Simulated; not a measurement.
**λ, α²F and ρ(T) of HfW2 in the C11b ordering**

Question: is the lattice of HfW2 in the C11b ordering stable, and if so, what are its coupling constant and resistivity?

Main program and level: unnamed code; DFT PBEsol, scalar-relativistic, plane waves, PAW.

Most raw output is cut from this account.

The structure was built from a prototype and need not be the compound's stable phase.

### Step 1. Starting point

It takes space group I4/mmm (No. 139, tetragonal). Conventional cell: a = 3.302 Å, b = 3.302 Å, c = 9.906 Å, α = 90.00°, β = 90.00°, γ = 90.00°. Nearest to Hf lie 8 W at 2.86 Å. W has 4 Hf at 2.86 Å and 4 W at 2.86 Å nearest. Farther neighbours are not listed.

### Step 2. Rough relaxation

The start is far from rest, so a relaxation with loose thresholds does the first part.

input.yaml reads:

```yaml
crystal:
  lattice:
    - [3.30196, 0.0, 0.0]
    - [0.0, 3.30196, 0.0]
    - [1.65098, 1.65098, 4.95293]
  atoms:
    - { symbol: Hf, position: [0.0, 0.0, 0.0] }
    - { symbol: W, position: [0.66666667, 0.66666667, 0.66666667] }
    - { symbol: W, position: [0.33333333, 0.33333333, 0.33333333] }
kpoints:
  mp_grid: { grid: [6, 6, 6] }
hamiltonian:
  xc: pbesol
scf:
  occupations: { method: gaussian, width: 0.1 }
output:
  forces: true
  stress: true
  eigenvalues: true
relax:
  adjacent_minimum: "off"
  f_tol: 0.05
  max_steps: 80
  cell: { stress_tol: 0.5 }
```

On the command line:

```sh
$ dft run input.yaml --threads 4 --pin off --max-ram 8192MiB --backend cpu --events-out ev --progress --plain --runs-dir out
```

Elapsed: 6.8 s, on 4 threads of Arm Neoverse V1, shared host; peak memory 0.4 GiB; 24 s of CPU time.

The steps of the relaxation:

| step | energy less that of the first step (eV) | largest force component (eV/Å) | pressure (GPa) | volume (Å³) |
| --- | --- | --- | --- | --- |
| 1 | 0.0000 | 2.2907 | -12.36 | 54.00 |
| 2 | -0.0800 | 3.2861 | 14.79 | 49.57 |
| 3 | -0.4047 | 0.8837 | -2.37 | 51.61 |
| 4 | -0.4316 | 0.0142 | -2.10 | 51.95 |
| 5 | -0.4353 | 0.0140 | 0.37 | 51.32 |
| 6* | -0.4345 | 0.0142 | 0.37 | 51.32 |

Relaxation steps marked * repeat the geometry before them on a plane-wave basis chosen anew for their cell, so energy and pressure can jump there.

Forces are held to the 16 operations that the run works with; a distortion that breaks them can't arise in this run.

| conventional cell, symmetrised | before | after | change |
| --- | --- | --- | --- |
| a (Å) | 3.302 | 3.202 | -3.0 % |
| b (Å) | 3.302 | 3.202 | -3.0 % |
| c (Å) | 9.906 | 10.010 | +1.1 % |
| volume (Å³/atom) | 18.00 | 17.11 | -5.0 % |

The atoms that moved most (Å, as changes of fractional coordinates times the final cell):

| atom | dx | dy | dz | length |
| --- | --- | --- | --- | --- |
| W2 | 0.000 | 0.000 | -0.117 | 0.117 |
| W3 | 0.000 | 0.000 | 0.117 | 0.117 |

Final coordinates:

```xyz
3
Lattice="3.2022 0.0000 0.0000 0.0000 3.2022 0.0000 1.6011 1.6011 5.0051" Properties=species:S:1:pos:R:3 pbc="T T T"
Hf    0.0000    0.0000    0.0000
W     3.2022    3.2022    3.2201
W     1.6011    1.6011    1.7850
```

Numbers from this step:

```yaml
pressure: 0.3739 GPa
volume_per_atom: 17.11 Å³
metallic_on_mesh: yes
gap_on_the_k_mesh: 0 eV
```

The largest force is now 0.014 eV/Å and the largest stress component 0.49 GPa.

### Step 3. Relaxing cell and atoms

Lattice constant and positions set the bands and the force constants, so the cell is relaxed first.

input.yaml, the sections that differ from step 2:

```yaml
crystal:
  lattice:
    - [3.2022021252, 0.0, 0.0]
    - [0.0, 3.2022021252, 0.0]
    - [1.6011010626, 1.6011010626, 5.0051297155]
  atoms:
    - { symbol: Hf, position: [0.0, 0.0, 0.0] }
    - { symbol: W, position: [0.6783173922, 0.6783173922, 0.6433652156] }
    - { symbol: W, position: [0.3216826078, 0.3216826078, 0.3566347844] }
kpoints:
  mp_grid: { grid: [10, 10, 10] }
relax:
  adjacent_minimum: "off"
  f_tol: 0.005
  max_steps: 80
  cell: { stress_tol: 0.05 }
# hamiltonian, scf, output: as in step 2
```

The job ended after 12 s (4 threads; peak memory 0.48 GiB; 48 s of CPU time).

The steps of the relaxation:

| step | energy less that of the first step (eV) | largest force component (eV/Å) | pressure (GPa) | volume (Å³) |
| --- | --- | --- | --- | --- |
| 1 | 0.0000 | 0.0090 | 0.10 | 51.32 |
| 2 | 0.0010 | 0.0230 | -0.17 | 51.39 |
| 3 | -0.0004 | 0.0027 | -0.01 | 51.34 |
| 4 | -0.0004 | 0.0027 | -0.01 | 51.34 |

The log counts 1 steps on a newly chosen plane-wave basis, not all of them marked here; energy and pressure can jump at such steps. Relaxation step 2 was tried and not accepted.

| conventional cell, symmetrised | before | after | change |
| --- | --- | --- | --- |
| a (Å) | 3.202 | 3.208 | +0.2 % |
| b (Å) | 3.202 | 3.208 | +0.2 % |
| c (Å) | 10.010 | 9.980 | -0.3 % |
| volume (Å³/atom) | 17.11 | 17.11 | +0.0 % |

Final coordinates:

```xyz
3
Lattice="3.2077 0.0000 0.0000 0.0000 3.2077 0.0000 1.6038 1.6038 4.9900" Properties=species:S:1:pos:R:3 pbc="T T T"
Hf    0.0000    0.0000    0.0000
W     3.2077    3.2077    3.2110
W     1.6038    1.6038    1.7790
```

This step gave:

| Item | Value |
| --- | --- |
| pressure | -0.009363 GPa |

The largest force is now 0.0027 eV/Å and the largest stress component 0.010 GPa.

### Step 4. Tight relaxation

Residual forces and stress shift phonon frequencies, so the cell is relaxed again, with tight thresholds and the mesh and smearing of this input.

input.yaml, the sections that differ from step 3:

```yaml
crystal:
  lattice:
    - [3.2076628657, 0.0, 0.0]
    - [0.0, 3.2076628657, 0.0]
    - [1.6038314328, 1.6038314328, 4.9900482773]
  atoms:
    - { symbol: Hf, position: [0.0, 0.0, 0.0] }
    - { symbol: W, position: [0.6782591509, 0.6782591509, 0.6434816983] }
    - { symbol: W, position: [0.3217408491, 0.3217408491, 0.3565183017] }
scf:
  occupations: { method: methfessel_paxton, width: 0.2 }
relax:
  adjacent_minimum: "off"
  f_tol: 0.001
  max_steps: 60
  cell: { stress_tol: 0.01 }
# kpoints, hamiltonian, output: as in step 3
```

Wall time 12 s (4 threads); peak memory 0.48 GiB; 45 s of CPU time.

Little changed from the start: no atom moved by 0.005 Å and no cell edge by 0.1 %.

This step gave:

| Quantity | Value |
| --- | --- |
| pressure | 9.98e-4 GPa |
| volume per atom | 17.12 Å³ |

The largest force is now 7.4e-5 eV/Å and the largest stress component 0.0046 GPa, small enough for phonons.

### Step 5. Lattice stability: q 2×2×2, k 6×6×6

Couplings are defined for a stable lattice alone, so phonons come first.

input.yaml reads:

```yaml
crystal:
  lattice:
    - [3.2076266028, 0.0, 0.0]
    - [0.0, 3.2076266028, 0.0]
    - [1.6038133014, 1.6038133014, 4.9903484602]
  atoms:
    - { symbol: Hf, position: [0.0, 0.0, 0.0] }
    - { symbol: W, position: [0.6782955835, 0.6782955835, 0.643408833] }
    - { symbol: W, position: [0.3217044165, 0.3217044165, 0.356591167] }
kpoints:
  mp_grid: { grid: [6, 6, 6] }
hamiltonian:
  xc: pbesol
scf:
  occupations: { method: methfessel_paxton, width: 0.2 }
output:
  eigenvalues: true
phonons:
  method: dfpt
  qmesh: [2, 2, 2]
  temperatures: { t_max: 1000, t_step: 50 }
  qpath:
    path:
      - [[0.0, 0.0, 0.0], [0.5, 0.5, 0.5], [0.5, 0.5, 0.75], [0.5, 0.0, 0.5], [0.0, 0.0, 0.0], [0.0, 0.0, 0.5], [0.44835647, 0.0, 0.72417824]]
      - [[0.55164353, 0.0, 0.27582176], [0.0, 0.0, 0.0]]
      - [[0.5, 0.5, 0.5], [0.55164353, 0.44835647, 0.5]]
      - [[0.44835647, 0.44835647, 0.94835647], [0.0, 0.0, 0.5]]
    npoints: 10
```

Wall time 59 s (4 threads); peak memory 0.77 GiB; 3.7 min of CPU time.

Numbers from this step:

```yaml
zero_point_energy: 0.07766 eV/cell
share_of_imaginary_modes_in_the_plain_interpolation_between_solved_wavevectors: 0
highest_frequency_solved_or_plainly_interpolated: 196.2 cm⁻¹
debye_temperature_second_moment: 266 K
```

Solved on the 2×2×2 mesh alone; all other wavevectors are interpolated. Phonon branches along the path, in cm⁻¹:

| point | branch 1 | branch 2 | branch 3 | branch 4 | branch 5 | branch 6 | branch 7 | branch 8 | branch 9 |
| --- | --- | --- | --- | --- | --- | --- | --- | --- | --- |
| Γ | 0 | 0 | 0 | 144 | 144 | 145 | 145 | 156 | 196 |
| halfway | 97 | 101 | 122 | 132 | 138 | 161 | 164 | 170 | 179 |
| X | 121 | 130 | 134 | 148 | 150 | 164 | 164 | 171 | 171 |
| halfway | 122 | 128 | 131 | 150 | 153 | 162 | 165 | 170 | 170 |
| P | 126 | 126 | 127 | 151 | 158 | 158 | 167 | 167 | 170 |
| halfway | 119 | 126 | 130 | 139 | 147 | 154 | 165 | 173 | 175 |
| N | 108 | 118 | 124 | 130 | 131 | 147 | 175 | 179 | 183 |
| halfway | 57 | 71 | 112 | 130 | 139 | 153 | 154 | 175 | 187 |
| Γ | 0 | 0 | 0 | 144 | 144 | 145 | 145 | 156 | 196 |
| halfway | 10 | 10 | 70 | 105 | 105 | 157 | 170 | 170 | 188 |
| M | 32 | 32 | 74 | 74 | 107 | 151 | 178 | 178 | 181 |
| halfway | 76 | 79 | 102 | 104 | 129 | 153 | 163 | 173 | 186 |
| S | 113 | 113 | 125 | 133 | 136 | 138 | 170 | 180 | 184 |
| jump to S0 | 113 | 113 | 125 | 133 | 136 | 138 | 170 | 180 | 184 |
| halfway | 60 | 72 | 121 | 137 | 146 | 148 | 150 | 176 | 187 |
| Γ | 0 | 0 | 0 | 144 | 144 | 145 | 145 | 156 | 196 |
| jump to X | 121 | 130 | 134 | 148 | 150 | 164 | 164 | 171 | 171 |
| halfway | 121 | 130 | 134 | 147 | 149 | 164 | 164 | 169 | 172 |
| R | 123 | 130 | 133 | 144 | 149 | 164 | 165 | 167 | 173 |
| jump to G | 123 | 130 | 133 | 144 | 149 | 164 | 165 | 167 | 173 |
| halfway | 94 | 104 | 117 | 120 | 140 | 152 | 164 | 173 | 177 |
| M | 32 | 32 | 74 | 74 | 107 | 151 | 178 | 178 | 181 |

Lowest modes at the softest wavevector of the mesh. The modes at q = (0.000, 0.000, 0.500) (shares of kinetic energy by element, %):

| mode | frequency (cm⁻¹) | Hf % | W % |
| --- | --- | --- | --- |
| 1 | 32.5 | 60 | 40 |
| 2 | 32.5 | 60 | 40 |
| 3 | 73.6 | 0 | 100 |
| 4 | 73.6 | 0 | 100 |
| 5 | 107.4 | 0 | 100 |
| 6 | 151.0 | 91 | 9 |

Displacements in mode 1 (32.5 cm⁻¹), the largest set to 1, in the home cell:
```
Hf1  1.00  0.79  0.00
W2  -0.56 -0.44  0.00
W3   0.56  0.44  0.00
```

Displacements in mode 6 (151.0 cm⁻¹), the largest set to 1, in the home cell:
```
Hf1  0.00  0.00  1.00
W2   0.00  0.00 -0.22
W3   0.00  0.00  0.22
```

Among the solved wavevectors the lowest mode, translations apart, is 32.5 cm⁻¹, so these are real on this k mesh.

### Step 6. Electron–phonon run: q 2×2×2, k 6×6×6, scattering 8×8×8

The cheapest meshes give a first estimate and the cost of a run.

input.yaml, as its differences from that of step 5:

```diff
@@ -28 +28,5 @@
     npoints: 10
+  electrical_resistivity:
+    mesh: [8, 8, 8]
+    temperatures: [20.0, 50.0, 77.0, 100.0, 150.0, 200.0, 300.0, 400.0, 600.0, 800.0]
+  electron_occupations: "off"
```

Wall time 72 s (4 threads); peak memory 0.78 GiB.

The run ended with an error.

The program's message: “electrical resistivity: the mode of lowest frequency at the wavevector [0.0000, 0.0000, 0.1250] is imaginary, -2.36 cm⁻¹ (written negative): every mode at the wavevectors of the force constants' own s …”

The run stops because a mode is imaginary on the scattering mesh, where no scattering rate is defined; denser k meshes, other smearings and, between solved wavevectors, finer q meshes show whether the instability is real.

### Step 7. Resistivity: q 2×2×2, k 8×8×8, scattering 12×12×12

The next rung changes the k mesh of the density and its response; the scattering mesh, which samples the Fermi surface.

input.yaml, as its differences from that of step 6:

```diff
@@ -10,3 +10,3 @@
 kpoints:
-  mp_grid: { grid: [6, 6, 6] }
+  mp_grid: { grid: [8, 8, 8] }
 hamiltonian:
@@ -29,4 +29,3 @@
   electrical_resistivity:
-    mesh: [8, 8, 8]
+    mesh: [12, 12, 12]
     temperatures: [20.0, 50.0, 77.0, 100.0, 150.0, 200.0, 300.0, 400.0, 600.0, 800.0]
-  electron_occupations: "off"
```

It took 3.9 min on 4 threads; peak memory 1.3 GiB; 15 min of CPU time.

This step gave:

```
zero point energy                                 : 0.07974 eV/cell
highest frequency, solved or plainly interpolated : 209.4 cm⁻¹
Debye temperature (second moment)                 : 273 K
resistivity at 300 K                              : 14.11 μΩ cm, mean of the axes
coupling constant λ                               : 0.4405
density of states at the Fermi level              : 1.261 states/eV a spin and cell
log mean phonon energy ħω_log                     : 15.63 meV
transport coupling constant λ_tr                  : 0.3704, 0.3704, 0.3702 (xx, yy, zz)
Drude plasma energy                               : 6.751, 6.751, 4.047 eV (xx, yy, zz)
resistivity times mean free path                  : 6.416, 6.416, 17.65 × 10⁻¹⁶ Ω m² (xx, yy, zz)
second-moment phonon energy ħω₂                   : 17.52 meV, from the broadened α²F curve
```

Resistivity, by row:

| T (K) | ρ_xx (μΩ cm) | ρ_yy | ρ_zz | ρ by Ziman's lowest order, mean | ρ by relaxation times, mean | within 2 % of the coarser mesh |
| --- | --- | --- | --- | --- | --- | --- |
| 20 | 0.01064 | 0.01064 | 0.03911 | 0.03564 | 0.02907 | no |
| 50 | 0.417 | 0.417 | 1.176 | 0.8865 | 0.7261 | no |
| 77 | 1.312 | 1.312 | 3.601 | 2.397 | 2.2 | no |
| 100 | 2.195 | 2.195 | 5.972 | 3.8 | 3.645 | no |
| 150 | 4.07 | 4.07 | 10.98 | 6.803 | 6.705 | no |
| 200 | 5.822 | 5.822 | 15.63 | 9.698 | 9.553 | no |
| 300 | 9.077 | 9.077 | 24.17 | 15.27 | 14.83 | no |
| 400 | 12.12 | 12.12 | 32.08 | 20.62 | 19.75 | no |
| 600 | 17.82 | 17.82 | 46.66 | 30.87 | 28.92 | no |
| 800 | 23.25 | 23.25 | 60.21 | 40.73 | 37.57 | no |

By its own test the run is not converged in the mesh. λ = 0.441 and 14.1 μΩ cm at 300 K. The run's own test puts 25 % between its two finest meshes on the component of the resistivity at 300 K that moves most, so it is not converged. By the run's own test λ moves by 11 % between its two finest scattering meshes.

### Step 8. Coupling and resistivity, another input

A lower cutoff would make every step cheaper, so it is tried.

input.yaml, as its differences from that of step 7:

```diff
@@ -10,3 +10,3 @@
 kpoints:
-  mp_grid: { grid: [8, 8, 8] }
+  mp_grid: { grid: [6, 6, 6] }
 hamiltonian:
@@ -15,4 +15,7 @@
   occupations: { method: methfessel_paxton, width: 0.2 }
+  max_iter: 90
 output:
   eigenvalues: true
+basis:
+  ecutwfc: 60.0
 phonons:
@@ -29,3 +32,4 @@
   electrical_resistivity:
-    mesh: [12, 12, 12]
+    mesh: [8, 8, 8]
     temperatures: [20.0, 50.0, 77.0, 100.0, 150.0, 200.0, 300.0, 400.0, 600.0, 800.0]
+  electron_occupations: "off"
```

It took 10 s on 4 threads; peak memory 0.48 GiB.

The run ended with an error.

The program's message: “electrical resistivity: the mode of lowest frequency at the wavevector [0.0000, -0.5000, 0.0000] is imaginary, -727.07 cm⁻¹ (written negative): the force constants describe an unstable lattice; relax …”

The change that led to it: ecut = 60.

The input has a cutoff far too low, but the message names a mode that is imaginary: the coarse meshes of this rung can stop the run by themselves, so the stop does not show what the fault does.

[end of part 1 of 2]

[Logs are printed without paths, hosts, clocks, repeated set-up lines and the standing remarks that a program may print on its own settings, such as how far it seeks lower states.]

[Hosts, paths, dates, database ids (printed as entryN), source tags and the programs' standing remarks are cut or masked in the printed files.]
